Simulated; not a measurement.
# Simulated STM of Ir(210), part 2 of 2

What would an STM show on Ir(210) at several biases?

Plane-wave DFT, PBE-D3(BJ), built-in PAW (the session's first sound run).

So far. Step 2 (Relaxation): The work function of the upper face is 4.96 eV. Step 3 (Band densities for the images): Over the biases and setpoints the corrugation runs from 0.39 to 0.54 Å.

## Step 4: A changed input

A run with a changed input: it repeats the earlier run that gave the images with kpoints.mp_grid.grid from [18, 14, 1] to [4, 4, 1]; its output block differs too.

The input, input.yaml:

```yaml
crystal:
  lattice:
    - [3.84, 0.0, 0.0]
    - [-1.92, 4.29325052, 0.0]
    - [0.0, 0.0, 25.5865010336]
  atoms:
    - { symbol: Ir, position: [0.1, 0.2, 0.3322064236] }
    - { symbol: Ir, position: [0.8, 0.6, 0.3657651389] }
    - { symbol: Ir, position: [0.5, 0.0, 0.3993238541] }
    - { symbol: Ir, position: [0.2017180429, 0.4036821775, 0.4307302794] }
    - { symbol: Ir, position: [0.9022734483, 0.8046354533, 0.4656823955] }
    - { symbol: Ir, position: [0.6003278544, 0.2007145375, 0.4991961284] }
    - { symbol: Ir, position: [0.2969885585, 0.5940008522, 0.5311802118] }
    - { symbol: Ir, position: [-0.0033209598, -0.0068863488, 0.5655226584] }
    - { symbol: Ir, position: [0.701926185, 0.4039415509, 0.6013439414] }
    - { symbol: Ir, position: [0.4000321383, 0.8004013027, 0.6317207621] }
    - { symbol: Ir, position: [0.1001893083, 0.2000471264, 0.6610706591] }
kpoints:
  mp_grid: { grid: [4, 4, 1] }
hamiltonian:
  xc: pbe
  dispersion: d3bj
scf:
  occupations: { method: fermi_dirac, width: 0.05 }
  convergence: { dr2_threshold: 1.0e-09 }
  n_extra_bands: 23
efield:
  axis: 3
  dipole_correction: true
  ramp_position: 0.97
  ramp_width: 0.06
output:
  band_densities: [{ e_range: [-0.7, 0] }, { e_range: [0, 0.7] }]
  write_potential: true
  write_density: true
  volumetric_format: npy
```

Started as:

```sh
dft run input.yaml --threads 4 --pin off --max-ram 6144MiB --backend cpu --events-out ev --progress --plain --runs-dir out
```

It took 21 s on 4 threads of Arm Neoverse V1, shared host; peak memory 1.4 GiB; 79 s of CPU time.

| quantity | this run | earlier run | difference |
| --- | --- | --- | --- |
| work function, upper face (eV) | 4.957 | 4.957 | 3.7e-4 |
| work function, lower face (eV) | 4.887 | 4.888 | -0.0011 |
| dipole along the normal (e·Å) | -0.006434 | -0.006298 | -1.4e-4 |
| decay constant at -0.7 V (Å⁻¹) | 1.267 | 1.258 | 0.0099 |
| corrugation at -0.7 V, setpoint from 3.5 Å (Å) | 0.4706 | 0.4669 | 0.0037 |
| decay constant at +0.7 V (Å⁻¹) | 1.157 | 1.156 | 0.0013 |
| corrugation at +0.7 V, setpoint from 3.5 Å (Å) | 0.5399 | 0.5209 | 0.019 |

What moves beyond 0.01 in its unit (for the dipole 0.5 % and 5e-5 e·Å, for corrugations under 0.1 Å a tenth of their size): dipole along the normal (-0.000137 e·Å) and corrugation at +0.7 V, setpoint from 3.5 Å (+0.0189 Å).

The change shows in the results, which are not taken further.

## Step 5: Varying the input

Another changed input: it repeats the earlier run that gave the images with basis.ecutrho_ratio to 8, scf.occupations.width from 0.05 removed and scf.occupations.method from fermi_dirac to tetrahedron; its output block differs too.

input.yaml, as its differences from that of step 4:

```diff
@@ -18,3 +18,3 @@
 kpoints:
-  mp_grid: { grid: [4, 4, 1] }
+  mp_grid: { grid: [18, 14, 1] }
 hamiltonian:
@@ -23,3 +23,3 @@
 scf:
-  occupations: { method: fermi_dirac, width: 0.05 }
+  occupations: { method: tetrahedron }
   convergence: { dr2_threshold: 1.0e-09 }
@@ -36 +36,3 @@
   volumetric_format: npy
+basis:
+  ecutrho_ratio: 8
```

Run time: 7.2 min. Hardware: 4 threads; peak memory 4.1 GiB; 29 min of CPU time.

Numbers from this step:

```
work function, upper face      : 4.956 eV
work function, lower face      : 4.885 eV
dipole along the normal        : -0.006426 e·Å
decay constant at -0.7 V       : 1.257 Å⁻¹
decay constant at +0.7 V       : 1.155 Å⁻¹
step between the vacuum levels : 0.07053 eV
```

Tip height over the top atom over a1 and a2. Constant current at the density 5.295e-05 e/Å^3, sample bias -0.7 V.

Values in Å, 12 rows by 16 columns, each cell a mean:
```
3.64 3.63 3.61 3.59 3.56 3.53 3.50 3.49 3.48 3.50 3.52 3.55 3.59 3.61 3.63 3.64
3.56 3.55 3.53 3.50 3.47 3.45 3.44 3.43 3.44 3.46 3.48 3.51 3.53 3.55 3.56 3.56
3.45 3.44 3.42 3.41 3.40 3.39 3.38 3.38 3.39 3.40 3.42 3.43 3.45 3.45 3.46 3.46
3.34 3.34 3.34 3.35 3.35 3.35 3.35 3.35 3.34 3.34 3.34 3.34 3.34 3.34 3.34 3.34
3.29 3.31 3.33 3.34 3.35 3.35 3.35 3.34 3.32 3.30 3.28 3.27 3.26 3.26 3.26 3.27
3.33 3.36 3.38 3.40 3.41 3.40 3.39 3.37 3.34 3.31 3.28 3.26 3.24 3.25 3.27 3.30
3.43 3.46 3.48 3.49 3.49 3.47 3.45 3.43 3.39 3.35 3.32 3.31 3.31 3.32 3.35 3.39
3.53 3.55 3.57 3.57 3.56 3.54 3.52 3.49 3.45 3.41 3.39 3.38 3.40 3.43 3.46 3.50
3.62 3.63 3.64 3.64 3.62 3.60 3.57 3.53 3.49 3.47 3.46 3.46 3.49 3.52 3.55 3.59
3.67 3.68 3.68 3.67 3.65 3.62 3.59 3.55 3.52 3.50 3.50 3.52 3.55 3.59 3.62 3.65
3.70 3.70 3.69 3.67 3.64 3.61 3.58 3.55 3.52 3.52 3.53 3.56 3.59 3.63 3.66 3.68
3.68 3.67 3.66 3.64 3.60 3.57 3.54 3.52 3.51 3.51 3.54 3.57 3.60 3.63 3.66 3.67
```
Columns: a1 from 0 to 0.95; rows upwards: a2 from 0 to 0.978.

Tip height over the top atom over a1 and a2. Constant current at the density 9.284e-05 e/Å^3, sample bias +0.7 V.

Ten even steps from '0' (3.21 Å) to '9' (3.73 Å):
```
77766554433344566677
66655443333334455666
55443332222233444555
33332221111222333344
22221111111112222222
11111111111111111111
01111111111111000000
01112222221110000000
11223333322210000000
22334444433211000011
34455555443321111122
45566666554332212234
66777777655433223345
77888887765443334456
88899888766544445567
89999988766554456678
99999998776555566788
99999988766555567889
99999987765555667889
99999887665555677889
99988876655555667889
88887765544445667788
77776655444445566777
```
Columns: a1 from 0 to 0.95; rows upwards: a2 from 0 to 0.978.

```
                                      quantity   this run  earlier run  difference
                work function, upper face (eV)      4.956        4.957     -0.0011
                work function, lower face (eV)      4.885        4.888     -0.0025
                 dipole along the normal (e·Å)  -0.006426    -0.006298     -1.3e-4
                decay constant at -0.7 V (Å⁻¹)      1.257        1.258     -6.6e-4
corrugation at -0.7 V, setpoint from 3.5 Å (Å)     0.4683       0.4669      0.0013
                decay constant at +0.7 V (Å⁻¹)      1.155        1.156     -3.8e-4
corrugation at +0.7 V, setpoint from 3.5 Å (Å)     0.5215       0.5209      5.4e-4
```

What moves beyond 0.01 in its unit (for the dipole 0.5 % and 5e-5 e·Å, for corrugations under 0.1 Å a tenth of their size): dipole along the normal (-0.000129 e·Å).

## Step 6: Summary of results

```
work function                                                         : 4.96 eV
filled states, sample bias -0.2 V, setpoint the mean density at 3.5 Å : corrugation 0.43 Å, highest over Ir
filled states, sample bias -0.7 V, setpoint the mean density at 3.5 Å : corrugation 0.47 Å, highest over Ir
filled states, sample bias -1.5 V, setpoint the mean density at 3.5 Å : corrugation 0.39 Å, highest over Ir
empty states, sample bias +0.2 V, setpoint the mean density at 3.5 Å  : corrugation 0.51 Å, highest over Ir
empty states, sample bias +0.7 V, setpoint the mean density at 3.5 Å  : corrugation 0.52 Å, highest over Ir
empty states, sample bias +1.5 V, setpoint the mean density at 3.5 Å  : corrugation 0.54 Å, highest over Ir
```

In words: The bright spots lie over Ir in the filled states and over Ir in the empty states, with corrugations from 0.39 to 0.54 Å. Between 3 and 5 Å the density falls as exp(−2κz) with κ from 1.12 to 1.28 Å⁻¹, so the current drops by a factor of 9.5 to 13 per ångström. On this stepped face the corrugation is mostly the profile of the step. The Tersoff-Hamann model takes an s-wave tip and leaves out forces between tip and sample. The in-plane cell was held at the value typed in, not relaxed. Spin-orbit coupling is left out, which matters for the bands of elements this heavy.

[Logs are printed without paths, hosts, clocks, repeated set-up lines and the standing remarks that a program may print on its own settings, such as how far it seeks lower states.]

[Hosts, paths, dates, database ids (printed as entryN), source tags and the programs' standing remarks are cut or masked in the printed files.]
